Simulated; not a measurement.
Records of electronic-structure calculations.

**Structural relaxation of (10,10) carbon nanotube bundle (120 atoms)**

The cell holds 120 atoms: 120 C. Its edges and angles: a = 17.377 Å, b = 16.849 Å, c = 7.384 Å, α = 90.0°, β = 90.0°, γ = 121.0°. It derives from C (graphene). graphene sheet (a = 2.46 A) rolled into an (10,10) tube of diameter 13.56 A, 3 periods, hexagonal bundle with 3.3 A between walls, displaced by a Gaussian of 0.02 A; then relaxed. The structure's axis is c.

| Quantity | Value |
| --- | --- |
| method | Kohn-Sham DFT, PBEsol, PAW (set soft_2), plane waves |
| program | unnamed code |
| settings of one run | cutoff 420 eV, 1×1×2 k-mesh, Gaussian occupations, smearing width 0.025 eV, threads 4, repeats 1×1×1 |
| cost | 3 runs, 7.8 min in all on 4 threads of Arm Neoverse V2, shared host (the runs of this entry) |
| notes | The program’s warnings: near symmetry operation missed by atoms and xc potential rough in thin density. No gap is quoted: a carbon tube of such indices can be metallic, and the k-points needn’t hold the crossing of its bands. |
| energy change in the relaxation | -28.44 meV/atom |
| r.m.s. displacement | 0.088 Å |
| largest displacement | 0.143 Å |
| free energy per atom | -246.6404 eV/atom |
| density | 1.292 g/cm³ |
| pressure | 0.0111 GPa |
| r.m.s. force component | 0.00402 eV/Å |
| wall time of the 3 DFT runs | 7.8 min |

Relaxation lowers the energy by 28.4 meV/atom and moves atoms by 0.088 Å r.m.s.; the r.m.s. force component goes from 1.2 to 0.0040 eV/Å, the pressure goes from 0.93 to 0.011 GPa. Displacements are taken in the final cell, so they leave out its strain. By the final cutoffs no bond was broken or made. The cell grew by 1.9 % in volume.

[Hosts, paths, dates, database ids (printed as entryN), source tags and the programs' standing remarks are cut or masked in the printed files.]
